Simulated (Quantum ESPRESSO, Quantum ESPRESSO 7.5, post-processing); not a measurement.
# 1T-CrTe2, 1 layer: parallel layout and speed

Aim: which layout of ranks, pools and threads brings 1T-CrTe2, 1 layer to self-consistency fastest, and whether the result stays the same.

Main program and level: Quantum ESPRESSO 7.5; plane-wave DFT, PBE, SSSP efficiency pseudopotentials.

Report form: the programs' logs are mostly left out.

**1. The starting structure**

The cell holds 3 atoms: 2 Te and 1 Cr. Its edges and angles: a = 3.690 Å, b = 3.690 Å, c = 20.155 Å, α = 90.0°, β = 90.0°, γ = 120.0°. It derives from CrTe2. Vacuum lies along c.

This sheet is a model structure: its symmetry is held, and its stability is not tested here.

**2. Self-consistent run: 4 ranks, 4 pools, 1 thread a rank**

The first run is the reference of the series.

Contents of c0.in:

```
&control
  prefix = 'c0'
  outdir = './out'
  pseudo_dir = './pseudo'
  calculation = 'scf'
  tprnfor = .true.
/
&system
  ibrav = 0
  nat = 3
  ntyp = 2
  ecutwfc = 45
  ecutrho = 360
  occupations = 'smearing'
  smearing = 'fd'
  degauss = 0.004
  assume_isolated = 'esm'
  esm_bc = 'bc1'
  nspin = 2
  starting_magnetization(2) = 0.5
/
&electrons
  conv_thr = 1e-07
  mixing_beta = 0.4
  electron_maxstep = 120
  mixing_mode = 'local-TF'
/
ATOMIC_SPECIES
  Te  127.6000  Te_pbe_v1.uspp.F.UPF
  Cr  51.9961  cr_pbe_v1.5.uspp.F.UPF
CELL_PARAMETERS angstrom
  3.69000000000000 0.00000000000000 0.00000000000000
  -1.84500000000000 3.19563373996458 0.00000000000000
  0.00000000000000 0.00000000000000 20.15537699807804
ATOMIC_POSITIONS crystal
  Te  0.666666666667 0.333333333333 -0.078276308064
  Cr  0.000000000000 0.000000000000 0.000000000000
  Te  0.333333333333 0.666666666667 0.078276308064
K_POINTS automatic
  6 6 1 0 0 0
```

Launch:

```sh
> OMP_NUM_THREADS=1 mpirun -n 4 pw.x -nk 4 -in c0.in > c0.out
```

Wall time 74 s (4 MPI ranks of Arm Neoverse V1, shared host); peak memory 1.2 GiB.

This step gave:

| Quantity | Value |
| --- | --- |
| free energy | -3109.1951 eV |
| energy at zero smearing | -3109.1883 eV |
| Fermi energy | -5.139 eV |
| magnetization | 2.44 μB |
| absolute magnetization | 3.32 μB |
| site moments | -0.1304, 2.636, -0.1304 μB |
| vacuum line at the lower end of the cell, over the Fermi level | 5.139 eV |
| vacuum line at the upper end of the cell, over the Fermi level | 5.139 eV |

Electrostatic potential energy of an electron; zero at the Fermi level. Potential energy, planar mean against z:

```csv
z (Å),"potential energy, planar mean (eV)"
-10,5.14
-9,5.14
-8,5.14
-7,5.14
-6,5.14
-5,5.13
-4,5.06
-3,3.96
-2,12.7
-1,5.62
0,-12.1
1,5.62
2,12.7
3,3.96
4,5.06
5,5.13
6,5.14
7,5.14
8,5.14
9,5.14
```

The program's own clock; routines nest. Time by routine:

```csv
routine,wall time (s),calls
PWSCF,73.6,1
electrons,70.68,1
c_bands,26.57,24
cegterg,22.99,96
h_psi,18.28,552
fftw,16.99,12080
vloc_psi,16.1,552
sum_band,14.15,24
v_of_rho,11.49,25
mix_rho,11.35,24
newd,7.07,25
ffts,6.29,2849
fft,5.93,638
init_run,1.75,1
```

The vacuum levels are read from the outermost 0.7 Å of the cell on either side.

The run needed 24 iterations to bring the estimated error under 1e-07 Ry; the largest force on any atom, held or free, is 0.84 eV/Å. The cell keeps a moment of 2.4 μB.

Inside the slab this potential holds the local part of the pseudopotentials, which can be repulsive at the nuclei; only its value in the vacuum has a meaning of its own.

**3. Self-consistent run: 4 ranks, 2 pools, 1 thread a rank**

c1.in, as its differences from the input of step 2:

```diff
@@ -1,3 +1,3 @@
 &control
-  prefix = 'c0'
+  prefix = 'c1'
   outdir = './out'
```

Launch:

```sh
> OMP_NUM_THREADS=1 mpirun -n 4 pw.x -nk 2 -in c1.in > c1.out
```

Run time: 51 s. Hardware: 4 MPI ranks; peak memory 0.96 GiB.

This step gave:

* site moments: -0.1303, 2.636, -0.1303 μB

The program's own clock; routines nest. Time by routine:

```csv
routine,wall time (s),calls
PWSCF,50.46,1
electrons,48.46,1
c_bands,21.62,21
cegterg,19.9,147
h_psi,15.95,832
fftw,14.84,19205
vloc_psi,14.18,832
sum_band,11.67,21
newd,5.72,22
mix_rho,4.85,21
v_of_rho,4.79,22
ffts,2.7,2476
fft,2.12,563
init_run,1.16,1
```

Counted from each run's own zero (the Fermi level), the vacuum level differs from the first run's by -0 meV.

**4. Ground state: 4 ranks, 1 pool, 1 thread a rank**

c2.in, as its differences from the input of step 3:

```diff
@@ -1,3 +1,3 @@
 &control
-  prefix = 'c1'
+  prefix = 'c2'
   outdir = './out'
```

Launch:

```sh
> OMP_NUM_THREADS=1 mpirun -n 4 pw.x -nk 1 -in c2.in > c2.out
```

Wall time 46 s (4 MPI ranks); peak memory 0.86 GiB.

This step gave:

- Fermi energy: -5.137 eV
- vacuum line at the lower end of the cell, over the Fermi level: 5.137 eV
- vacuum line at the upper end of the cell, over the Fermi level: 5.137 eV

The program's own clock; routines nest. Time by routine:

```csv
routine,wall time (s),calls
PWSCF,45.36,1
electrons,43.74,1
c_bands,20.76,22
cegterg,20.17,308
h_psi,16,1735
fftw,14.97,38154
vloc_psi,14.18,1735
sum_band,12.04,22
newd,5.92,23
mix_rho,2.65,22
v_of_rho,2.58,23
ffts,1.45,2567
calbec,1.23,2099
fft,1.1,588
```

Counted from each run's own zero (the Fermi level), the vacuum level differs from the first run's by -2 meV.

**5. Ground state: 2 ranks, 2 pools, 2 threads a rank**

c3.in, as its differences from the input of step 4:

```diff
@@ -1,3 +1,3 @@
 &control
-  prefix = 'c2'
+  prefix = 'c3'
   outdir = './out'
```

Launch:

```sh
> OMP_NUM_THREADS=2 mpirun -n 2 pw.x -nk 2 -in c3.in > c3.out
```

Wall time 2.6 min (2 MPI ranks); peak memory 0.88 GiB; 6.7 min of CPU time.

The program's own clock; routines nest. Time by routine:

```csv
routine,wall time (s),calls
PWSCF,155.5,1
electrons,151.3,1
fftw,94.99,20696
c_bands,93.8,22
cegterg,87.98,154
h_psi,84.12,917
vloc_psi,82.04,917
sum_band,33.61,22
newd,11.11,23
v_of_rho,7.03,23
mix_rho,6.11,22
ffts,3.1,2569
fft,2.85,588
init_run,2.79,1
```

Counted from each run's own zero (the Fermi level), the vacuum level differs from the first run's by -2 meV.

**6. Ground state: 2 ranks, 1 pool, 2 threads a rank**

c4.in, as its differences from the input of step 5:

```diff
@@ -1,3 +1,3 @@
 &control
-  prefix = 'c3'
+  prefix = 'c4'
   outdir = './out'
```

Launch:

```sh
> OMP_NUM_THREADS=2 mpirun -n 2 pw.x -nk 1 -in c4.in > c4.out
```

It took 71 s on 2 MPI ranks; peak memory 0.79 GiB; 3.3 min of CPU time.

This step gave:

```
Fermi energy                                                   : -5.139 eV
vacuum line at the lower end of the cell, over the Fermi level : 5.139 eV
vacuum line at the upper end of the cell, over the Fermi level : 5.139 eV
```

The program's own clock; routines nest. Time by routine:

```csv
routine,wall time (s),calls
PWSCF,70.4,1
electrons,67.83,1
c_bands,29.88,22
cegterg,28.76,308
h_psi,23.41,1846
vloc_psi,21.19,1846
fftw,20.8,41494
sum_band,20.09,22
newd,11.15,23
mix_rho,3.63,22
v_of_rho,3.52,23
ffts,1.98,2637
init_run,1.47,1
fft,1.41,588
```

Counted from each run's own zero (the Fermi level), the vacuum level differs from the first run's by +0 meV.

**7. Self-consistent run: 1 rank, 1 pool, 4 threads a rank**

c5.in, as its differences from the input of step 6:

```diff
@@ -1,3 +1,3 @@
 &control
-  prefix = 'c4'
+  prefix = 'c5'
   outdir = './out'
```

Launch:

```sh
> OMP_NUM_THREADS=4 pw.x -nk 1 -in c5.in > c5.out
```

It took 6.2 min on 1 MPI rank; peak memory 0.74 GiB.

Numbers from this step:

| Quantity | Value |
| --- | --- |
| Fermi energy | -5.141 eV |
| site moments | -0.1302, 2.636, -0.1302 μB |
| vacuum line at the lower end of the cell, over the Fermi level | 5.140 eV |
| vacuum line at the upper end of the cell, over the Fermi level | 5.140 eV |

The program's own clock; routines nest. Time by routine:

```csv
routine,wall time (s),calls
PWSCF,372,1
electrons,364.6,1
fftw,290.3,41598
c_bands,256.7,21
cegterg,254.6,296
h_psi,251.2,1895
vloc_psi,248.4,1895
sum_band,79.06,21
newd,20.73,22
init_run,5.48,1
v_of_rho,5.18,22
mix_rho,3.93,21
wfcinit,3.59,1
ffts,1.77,2532
```

Counted from each run's own zero (the Fermi level), the vacuum level differs from the first run's by +2 meV.

**8. Ground state: 2 ranks, 2 pools, 1 thread a rank**

c6.in, as its differences from the input of step 7:

```diff
@@ -1,3 +1,3 @@
 &control
-  prefix = 'c5'
+  prefix = 'c6'
   outdir = './out'
```

Launch:

```sh
> OMP_NUM_THREADS=1 mpirun -n 2 pw.x -nk 2 -in c6.in > c6.out
```

Wall time 1.7 min (2 MPI ranks); peak memory 0.88 GiB; 3.4 min of CPU time.

Numbers from this step:

- Fermi energy: -5.138 eV
- site moments: -0.1303, 2.636, -0.1303 μB
- vacuum line at the lower end of the cell, over the Fermi level: 5.138 eV
- vacuum line at the upper end of the cell, over the Fermi level: 5.138 eV

The program's own clock; routines nest. Time by routine:

```csv
routine,wall time (s),calls
PWSCF,101.6,1
electrons,97.88,1
c_bands,42.01,22
cegterg,38.92,154
h_psi,31.08,886
fftw,28.85,20488
vloc_psi,27.51,886
sum_band,23.66,22
newd,11.58,23
v_of_rho,10.58,23
mix_rho,10.33,22
ffts,5.74,2565
fft,5.55,588
calbec,2.28,1068
```

Counted from each run's own zero (the Fermi level), the vacuum level differs from the first run's by -1 meV.

**9. SCF with pw.x: 1 rank, 1 pool, 1 thread a rank**

c7.in, as its differences from the input of step 8:

```diff
@@ -1,3 +1,3 @@
 &control
-  prefix = 'c6'
+  prefix = 'c7'
   outdir = './out'
```

Launch:

```sh
> OMP_NUM_THREADS=1 pw.x -nk 1 -in c7.in > c7.out
```

It took 2.5 min on 1 MPI rank; peak memory 0.74 GiB.

Read from the output:

- Fermi energy: -5.136 eV
- vacuum line at the lower end of the cell, over the Fermi level: 5.136 eV
- vacuum line at the upper end of the cell, over the Fermi level: 5.136 eV

The program's own clock; routines nest. Time by routine:

```csv
routine,wall time (s),calls
PWSCF,152.4,1
electrons,146.9,1
c_bands,65.82,20
cegterg,63.83,280
h_psi,51.59,1581
fftw,48.71,34844
vloc_psi,45.83,1581
sum_band,41.97,20
newd,20.94,21
v_of_rho,9.73,21
mix_rho,9.34,20
ffts,5.29,2375
fft,4.99,538
calbec,3.75,1917
```

Counted from each run's own zero (the Fermi level), the vacuum level differs from the first run's by -3 meV.

**10. The series side by side**

All levels:

```csv
level,vacuum level over the Fermi level (eV),its change from the first (meV),energy from the first (meV an atom),SCF iterations,wall time (s),peak memory (GiB),CPU time (s)
"4 ranks, 4 pools, 1 thread a rank",5.139,0,0,24,74.16,1.18,296.1
"4 ranks, 2 pools, 1 thread a rank",5.139,-0.3,5.90e-4,21,51.01,0.96,203.6
"4 ranks, 1 pool, 1 thread a rank",5.137,-1.9,3.63e-4,22,45.91,0.86,183.2
"2 ranks, 2 pools, 2 threads a rank",5.137,-1.7,-9.52e-4,22,156,0.88,399.5
"2 ranks, 1 pool, 2 threads a rank",5.139,0,2.49e-4,22,70.94,0.79,196.6
"1 rank, 1 pool, 4 threads a rank",5.14,1.6,0.001225,21,372.5,0.74,668.8
"2 ranks, 2 pools, 1 thread a rank",5.138,-0.7,-3.85e-4,22,102.2,0.88,204.1
"1 rank, 1 pool, 1 thread a rank",5.136,-3,-9.30e-4,20,152.8,0.74,152.8
```

**11. By hand**

Efficiency = (t₁ n₁)/(t₂ n₂) an iteration = (152.8/20 × 1) / (45.9/22 × 4) = 0.92.

**12. Results**

```json
{
  "fastest": "4 ranks, 1 pool, 1 thread a rank: 46 s, 22 iterations",
  "slowest that converged": "1 rank, 1 pool, 4 threads a rank: 6.2 min, 21 iterations",
  "largest change of the vacuum level": "3 meV"
}
```

What this shows: The fastest choice is 4 ranks, 1 pool, 1 thread a rank: 46 s, 22 iterations. From 1 to 4 cores the time an iteration falls from 7.6 to 2.1 s, a parallel efficiency of 92 % by this measure and of 83 % in wall time; iterations differ in number and cost. On all 4 cores the layouts span 2.1 s (4 ranks, 1 pool, 1 thread a rank) to 18 s an iteration (1 rank, 1 pool, 4 threads a rank), and 0.74 to 1.2 GiB. Some layouts with several threads a rank ran hardly faster than one core, or slower; the cause (binding, or neighbours on the host) was not examined. The vacuum level differs by up to 5 meV between layouts, the slack that the SCF threshold leaves. Iteration counts run from 20 to 24 with the layout alone. The times come from a shared host and are rough. Peak memory is sampled during the run and can miss the peak. The geometry is as built, not relaxed.

[Logs are printed without paths, hosts, clocks, repeated set-up lines and the standing remarks that a program may print on its own settings, such as how far it seeks lower states.]

[Hosts, paths, dates, database ids (printed as entryN), source tags and the programs' standing remarks are cut or masked in the printed files.]

[Maps of the electrostatic potential energy from the unnamed code leave out the sawtooth potential of an applied field or a dipole correction, so their vacuum need not be flat; planar profiles and work functions include it.]
